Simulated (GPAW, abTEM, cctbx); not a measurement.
# RbBr: the scripts behind a bonding study

Short scripts, each with its output. The structure was built from the caesium chloride structure type, with a starting volume within about 10 % of a database entry's, and then relaxed; it need not be the stable form.

## Step 1: Relax the structure

```text
cell
1.0
     4.249577236    0.000000000    0.000000000
     0.000000000    4.249577236    0.000000000
     0.000000000    0.000000000    4.249577236
Rb Br
1 1
Direct
0.000000000 0.000000000 0.000000000
0.500000000 0.500000000 0.500000000
```

```python
from ase.constraints import FixSymmetry
from ase.filters import FrechetCellFilter
from ase.io import read, write
from ase.optimize import BFGS
from ase.parallel import parprint
from gpaw import GPAW, PW, FermiDirac

atoms = read("start.vasp")
atoms.set_constraint(FixSymmetry(atoms))
atoms.calc = GPAW(mode=PW(570), xc="PBE", kpts={"size": (4, 4, 4), "gamma": True},
                 occupations=FermiDirac(0.05), maxiter=120, symmetry={"tolerance": 1e-5}, txt="relax.txt")
BFGS(FrechetCellFilter(atoms), maxstep=0.15).run(fmax=0.03, steps=40)
parprint("cell  %.4f %.4f %.4f  %.2f %.2f %.2f" % tuple(atoms.cell.cellpar()))
parprint("volume %.3f A^3, largest force %.3f eV/A, largest stress %.2f GPa" % (atoms.get_volume(), abs(atoms.get_forces()).max(), 160.218 * abs(atoms.get_stress()).max()))
atoms.set_constraint()
write("relaxed.vasp", atoms, direct=True)
```

```console
$ OMP_NUM_THREADS=1 gpaw python run.py > gpaw.log
```

```text
      Step        Energy          fmax
BFGS:    0       -5.952221        0.109119
BFGS:    1       -5.952699        0.102489
BFGS:    2       -5.955867        0.008988
cell  4.1954 4.1954 4.1954  90.00 90.00 90.00
volume 73.845 A^3, largest force 0.000 eV/A, largest stress 0.04 GPa
```

Time: 48 s on 1 core of Intel(R) Xeon(R) Processor @ 2.80GHz (Skylake/Cascade Lake) (shared host), peak memory 0.17 GiB.

## Step 2: Build the all-electron density and subtract free atoms

```text
cell
1.0
     4.195411660    0.000000000    0.000000000
     0.000000000    4.195411660    0.000000000
     0.000000000    0.000000000    4.195411660
Rb Br
1 1
Direct
0.000000000 0.000000000 0.000000000
0.500000000 0.500000000 0.500000000
```

```python
import numpy as np
from ase.io import read
from ase.units import Bohr
from gpaw import GPAW, PW, FermiDirac
from gpaw.calculator import GPAW as OldGPAW
from gpaw.mpi import serial_comm, world
from scipy.special import erfc
from scipy.spatial import cKDTree

atoms = read("cell.vasp")
atoms.calc = GPAW(mode=PW(450), xc="PBE", kpts={"size": (5, 5, 5), "gamma": True},
                 occupations=FermiDirac(0.05), maxiter=120, symmetry={"tolerance": 1e-5}, txt="scf.txt")
atoms.get_potential_energy()
rho = atoms.calc.get_all_electron_density(gridrefinement=2)
moments = atoms.get_magnetic_moments() if atoms.calc.get_number_of_spins() == 2 else np.zeros(len(atoms))
total = atoms.get_magnetic_moment() if moments.any() else 0.0
if world.rank == 0:
    free = OldGPAW(mode=PW(450), xc="PBE", txt=None, communicator=serial_comm)
    neutral = atoms.copy()
    neutral.set_initial_magnetic_moments(None)
    free.initialize(neutral)
    free.set_positions(neutral)
    drho = rho - free.get_all_electron_density(gridrefinement=2)
    # GPAW starts from confined atoms: exchange their smooth part for that of the datasets' free atoms
    h = np.stack(np.meshgrid(*[np.fft.fftfreq(n, 1 / n) for n in drho.shape], indexing="ij"), -1)
    gabs = np.linalg.norm(h @ atoms.cell.reciprocal(), axis=-1)
    tails = np.fft.fftn(free.get_pseudo_density(gridrefinement=2))
    g, form, v0 = np.linspace(0, gabs.max(), 1500), {}, 0
    for e in set(atoms.symbols):
        idx = atoms.symbols.search(e)
        d = free.setups[idx[0]].data
        r, w = d.rgd.r_g * Bohr, d.rgd.r_g**2 * d.rgd.dr_g
        j0 = np.sinc(2 * g[:, None] * r)
        smooth = sum(f * p**2 for f, p in zip(d.f_j, d.phit_jg)) + np.sqrt(4 * np.pi) * d.nct_g
        full = sum(f * p**2 for f, p in zip(d.f_j, d.phi_jg)) + np.sqrt(4 * np.pi) * d.nc_g
        phase = sum(np.exp(-2j * np.pi * h @ s) for s in atoms.get_scaled_positions()[idx])
        tails -= np.interp(gabs, g, j0 @ (smooth * w)) * phase * drho.size / atoms.get_volume()
        form[e] = j0 @ (full * w)
        v0 += 2 * np.pi / 3 * 14.3996 * (full * w * r**2).sum() * len(idx)  # V A^3
    tails *= 0.5 * erfc((gabs - 1.8) / 0.25)  # the tails differ at long wavelengths alone
    drho += np.fft.ifftn(tails).real  # crystal minus superposed spherical free atoms
    np.save("drho.npy", drho)
    dv = atoms.get_volume() / drho.size
    print("grid", drho.shape, " electrons %.3f" % (rho.sum() * dv), " moved by bonding %.3f e" % (abs(drho).sum() * dv / 2))
    pts = np.indices(drho.shape).reshape(3, -1).T / drho.shape @ atoms.cell
    shifts = (np.indices((3, 3, 3)).reshape(3, -1).T - 1) @ atoms.cell
    images = (atoms.positions[None] + shifts[:, None]).reshape(-1, 3)
    dist, idx = cKDTree(images).query(pts, k=4)
    out = drho.ravel()[dist[:, 0] > 0.5]
    print("deformation density beyond 0.5 A of the nuclei: max %.3f, min %.3f e/A^3" % (out.max(), out.min()))
    tie = dist < dist[:, :1] + 1e-4
    q = -np.bincount((idx % len(atoms))[tie], (drho.ravel()[:, None] / tie.sum(1, keepdims=True) * tie)[tie], len(atoms)) * dv
    print("atom        x       y       z   Voronoi charge  moment")
    for a, s, c, m in zip(atoms, atoms.get_scaled_positions(), q, moments):
        print("%-2s%-3d %7.4f %7.4f %7.4f %10.3f %10.2f" % (a.symbol, a.index + 1, *s, c, m))
    np.savez("free.npz", g=g, **form)
    print("mean inner potential of superposed free atoms %.3f V" % (v0 / atoms.get_volume()))
    print("total magnetic moment %.3f muB" % total)
```

```console
$ OMP_NUM_THREADS=1 gpaw python run.py > gpaw.log
```

```text
grid (42, 42, 42)  electrons 72.000  moved by bonding 0.340 e
deformation density beyond 0.5 A of the nuclei: max 0.033, min -0.015 e/A^3
atom        x       y       z   Voronoi charge  moment
Rb1    0.0000  0.0000  0.0000      0.286       0.00
Br2    0.5000  0.5000  0.5000     -0.286       0.00
mean inner potential of superposed free atoms 11.849 V
total magnetic moment 0.000 muB
```

Time: 17 s.

## Step 3: Fourier-transform the difference

```python
from cctbx import adptbx, crystal, miller, xray
from cctbx.eltbx import tiny_pse
import numpy as np

cs = crystal.symmetry(unit_cell=(4.1954, 4.1954, 4.1954, 90, 90, 90), space_group_symbol='Hall: -P 4 2 3')  # Pm-3m
atoms = [  # label, site, U (iso, or U11 U22 U33 U12 U13 U23 in A^2), occupancy
    ("Rb1", (0, 0, 0), 0.0000, 1),
    ("Br1", (0.5, 0.5, 0.5), 0.0000, 1),
]
xs = xray.structure(crystal_symmetry=cs)
for label, site, u, occ in atoms:
    u = adptbx.u_cif_as_u_star(cs.unit_cell(), u) if isinstance(u, tuple) else u
    xs.add_scatterer(xray.scatterer(label, site=site, u=u, occupancy=occ))
xs.scattering_type_registry(table="wk1995")
drho = np.load("drho.npy")
T = np.array([[1, 0, 0], [0, 1, 0], [0, 0, 1]])  # conventional axes in terms of the primitive ones
dF = np.fft.ifftn(drho) * 73.84545  # electrons a conventional cell, indexed by primitive hkl
ms = miller.build_set(cs, anomalous_flag=False, d_min=0.9).sort("resolution")
iam = ms.structure_factors_from_scatterers(xs, algorithm="direct").f_calc()
p1 = xs.expand_to_p1()
z = np.array([tiny_pse.table(sc.scattering_type).atomic_number() for sc in p1.scatterers()])
x = np.array(p1.sites_frac())
free = np.load("free.npz")
print("static structure factors of the conventional cell: F in electrons, V (Mott-Bethe) in volts")
print("   h  k  l      d  |F| table  |F| free   |F| DFT   change   |V| free  |V| DFT  change %")
for h, d, table in list(zip(ms.indices(), ms.d_spacings().data(), iam.data()))[:16]:
    df = dF[tuple(np.rint(np.linalg.solve(T, h)).astype(int))]
    phase = np.exp(2j * np.pi * x @ h)
    f = sum(np.interp(1 / d, free["g"], free[sc.scattering_type]) * p for sc, p in zip(p1.scatterers(), phase))
    fz = (z * phase).sum()
    c = 14.3996 * d * d / (np.pi * cs.unit_cell().volume())
    v0, v1 = abs(fz - f) * c, abs(fz - f - df) * c
    print("%4d%3d%3d %7.4f %9.3f %9.3f %9.3f %8.3f %9.3f %8.3f %8s" % (h + (d, abs(table), abs(f), abs(f + df), abs(f + df) - abs(f), v0, v1, "%.1f" % (100 * (v1 / v0 - 1)) if v0 > 0.02 else "-")))
```

```console
$ python run.py
```

```text
static structure factors of the conventional cell: F in electrons, V (Mott-Bethe) in volts
   h  k  l      d  |F| table  |F| free   |F| DFT   change   |V| free  |V| DFT  change %
   0  1  0  4.1954     1.493     1.513     1.269   -0.244     0.532    0.799     50.2
   0  1  1  2.9666    60.026    60.044    60.152    0.108     6.531    6.472     -0.9
   1  1  1  2.4222     1.614     1.601     1.652    0.051     0.145    0.127    -12.8
   0  2  0  2.0977    53.763    53.782    53.718   -0.064     4.976    4.993      0.4
   0  2  1  1.8762     1.424     1.433     1.492    0.059     0.124    0.111    -10.3
   1  2  1  1.7128    49.600    49.594    49.548   -0.046     4.080    4.088      0.2
   0  2  2  1.4833    46.536    46.510    46.479   -0.031     3.481    3.485      0.1
   1  2  2  1.3985     1.125     1.148     1.156    0.008     0.103    0.102     -0.9
   0  3  0  1.3985     1.125     1.148     1.170    0.022     0.103    0.101     -2.5
   0  3  1  1.3267    44.115    44.076    44.051   -0.025     3.051    3.053      0.1
   1  3  1  1.2650     1.067     1.087     1.091    0.004     0.091    0.090     -0.4
   2  2  2  1.2111    42.101    42.053    42.042   -0.011     2.726    2.727      0.0
   0  3  2  1.1636     1.050     1.065     1.062   -0.003     0.079    0.079      0.3
   1  3  2  1.1213    40.363    40.306    40.302   -0.004     2.473    2.474      0.0
   0  4  0  1.0489    38.821    38.756    38.756   -0.000     2.270    2.270      0.0
   2  3  2  1.0175     1.080     1.088     1.081   -0.007     0.059    0.059      0.8
```

Time: 0.72 s.

## Step 4: Rock the beam across one reflection

```python
import abtem
import numpy as np
from ase.build import make_supercell
from ase.io import read

abtem.config.set({"dask.lazy": False, "fft": "fftw", "diagnostics.progress_bar": False})
M = [[0, 1, 0], [-1, 0, 0], [0, 0, 1]]  # rows: x, y and beam direction in the primitive cell's axes
unit = make_supercell(read("cell.vasp"), M)
unit.set_cell(list(unit.cell.lengths()) + [90, 90, 90], scale_atoms=True)
unit.positions[:, 2] += 1.0489  # keeps atomic planes off the slice boundaries
unit.wrap()
slab = unit * (1, 1, 120)
print(slab.get_chemical_formula(), "| box %.2f x %.2f x %.2f A" % tuple(slab.cell.lengths()))

# change of the potential by bonding, from the DFT deformation density (Poisson's equation term by term)
drho = np.load("drho.npy")
prim = read("cell.vasp")
h = np.stack(np.meshgrid(*[np.fft.fftfreq(n, 1 / n) for n in drho.shape], indexing="ij"), -1).reshape(-1, 3).astype(int)
g2 = ((h @ prim.cell.reciprocal()) ** 2).sum(1)
keep = (g2 > 0) & (g2 < 2.5**2)
shape = (94, 94, 24)
vg = np.zeros(shape, complex)
hm = h[keep] @ np.array(M).T
move = np.exp(-2j * np.pi * hm[:, 2] * (1.0489 / unit.cell[2, 2] - 0.5 / shape[2]))  # the same shift, sampled at mid-points
vg[tuple(hm.T % np.array(shape)[:, None])] = -14.3996 / np.pi * (np.fft.fftn(drho).ravel() / drho.size)[keep] / g2[keep] * move
dV = np.fft.ifftn(vg).real * vg.size
dV = dV.reshape(94, 94, 2, 12).mean(3) * unit.cell[2, 2] / 2  # V A, projected in each slice
dV = np.tile(dV.transpose(2, 0, 1), (120, 1, 1))


def build(atoms):
    p = abtem.Potential(atoms, gpts=(94, 94), slice_thickness=[slab.cell[2, 2] / 240] * 240,
                        parametrization="lobato", projection="infinite", exit_planes=60).build()
    p.array[:] += BONDING * dV
    return p


def potentials():
    yield build(slab)  # atoms at rest


for label, BONDING in (("IAM", 0.0), ("DFT", 1.0)):
    print("=====", label)
    potential = build(slab)
    print("grid", potential.gpts, "slices", potential.num_slices)
    thickness = potential.exit_thicknesses
    h = np.array(M) @ np.linalg.solve(np.array([[1, 0, 0], [0, 1, 0], [0, 0, 1]]), [1, 1, 0])
    ix, iy = round(h[0]) * 1, round(h[1]) * 1
    gxy = h[:2] / unit.cell.lengths()[:2]
    along = gxy / np.hypot(*gxy)
    across = np.array([-along[1], along[0]])
    bragg = 500 * abtem.PlaneWave(energy=200000).wavelength * np.hypot(*gxy)
    print("Bragg angle %.3f mrad; beam tilted 37 mrad off the zone axis across the row" % bragg)
    print("dark-field intensity of 1 1 0 against tilt along the row, in Bragg angles")
    print("  t (A)" + "".join("%8.2f" % s for s in [0.2, 0.4, 0.6, 0.8, 1.0, 1.2, 1.4, 1.6, 1.8, 2.0, 2.2, 2.4, 2.6]))
    rows = []
    row = [(n * ix, n * iy) for n in range(-8, 9)]
    for s in [0.2, 0.4, 0.6, 0.8, 1.0, 1.2, 1.4, 1.6, 1.8, 2.0, 2.2, 2.4, 2.6]:
        tilt = -s * bragg * along + 37 * across
        dp = abtem.PlaneWave(energy=200000, tilt=tuple(tilt)).multislice(potential).diffraction_patterns(max_angle="valid").array
        rows.append(dp[:, dp.shape[1] // 2 + ix, dp.shape[2] // 2 + iy])
        if s == 1.0:
            cx, cy = dp.shape[1] // 2, dp.shape[2] // 2
            share = sum(dp[:, cx + i, cy + j] for i, j in row if abs(i) < cx and abs(j) < cy) / dp.sum(axis=(1, 2))
            total = dp.sum(axis=(1, 2))
    for t, a in list(zip(thickness, np.array(rows).T))[1:]:
        print("%7.1f" % t + "".join("%8.4f" % v for v in a))
    print("at the Bragg tilt, share in the row:", share[1:].round(3).tolist(), "total:", total[1:].round(3).tolist())
```

```console
$ python run.py
```

```text
Br120Rb120 | box 4.20 x 4.20 x 503.45 A
===== IAM
grid (94, 94) slices 240
Bragg angle 4.227 mrad; beam tilted 37 mrad off the zone axis across the row
dark-field intensity of 1 1 0 against tilt along the row, in Bragg angles
  t (A)    0.20    0.40    0.60    0.80    1.00    1.20    1.40    1.60    1.80    2.00    2.20    2.40    2.60
  125.9  0.2182  0.2300  0.2383  0.2442  0.2465  0.2441  0.2383  0.2300  0.2181  0.2032  0.1863  0.1679  0.1488
  251.7  0.3234  0.4167  0.5230  0.6298  0.6746  0.6292  0.5222  0.4160  0.3227  0.2356  0.1635  0.1144  0.0867
  377.6  0.0879  0.1742  0.3838  0.6170  0.6886  0.6159  0.3821  0.1735  0.0875  0.0286  0.0077  0.0409  0.0527
  503.4  0.0374  0.1109  0.2114  0.2972  0.2644  0.2973  0.2104  0.1106  0.0371  0.0366  0.1526  0.1272  0.1179
at the Bragg tilt, share in the row: [0.8259999752044678, 0.8379999995231628, 0.8629999756813049, 0.8619999885559082] total: [0.9959999918937683, 0.9950000047683716, 0.9940000176429749, 0.9909999966621399]
===== DFT
grid (94, 94) slices 240
Bragg angle 4.227 mrad; beam tilted 37 mrad off the zone axis across the row
dark-field intensity of 1 1 0 against tilt along the row, in Bragg angles
  t (A)    0.20    0.40    0.60    0.80    1.00    1.20    1.40    1.60    1.80    2.00    2.20    2.40    2.60
  125.9  0.2152  0.2268  0.2350  0.2408  0.2431  0.2408  0.2350  0.2268  0.2151  0.2004  0.1836  0.1655  0.1466
  251.7  0.3236  0.4160  0.5209  0.6262  0.6703  0.6256  0.5202  0.4153  0.3229  0.2362  0.1642  0.1147  0.0865
  377.6  0.0932  0.1812  0.3904  0.6225  0.6937  0.6214  0.3889  0.1805  0.0926  0.0316  0.0072  0.0376  0.0496
  503.4  0.0333  0.1060  0.2148  0.3087  0.2802  0.3086  0.2138  0.1057  0.0330  0.0332  0.1446  0.1231  0.1158
at the Bragg tilt, share in the row: [0.824999988079071, 0.8379999995231628, 0.8610000014305115, 0.8600000143051147] total: [0.9959999918937683, 0.9950000047683716, 0.9940000176429749, 0.9909999966621399]
```

Time: 51 s.

[Outputs are excerpts: Python notices, other lines and further rows are left out; steps that failed or that the build refused (PBEsol, TPSS) are not shown.]

[Logs are printed without paths, hosts, clocks, repeated set-up lines and the standing remarks that a program may print on its own settings, such as how far it seeks lower states.]
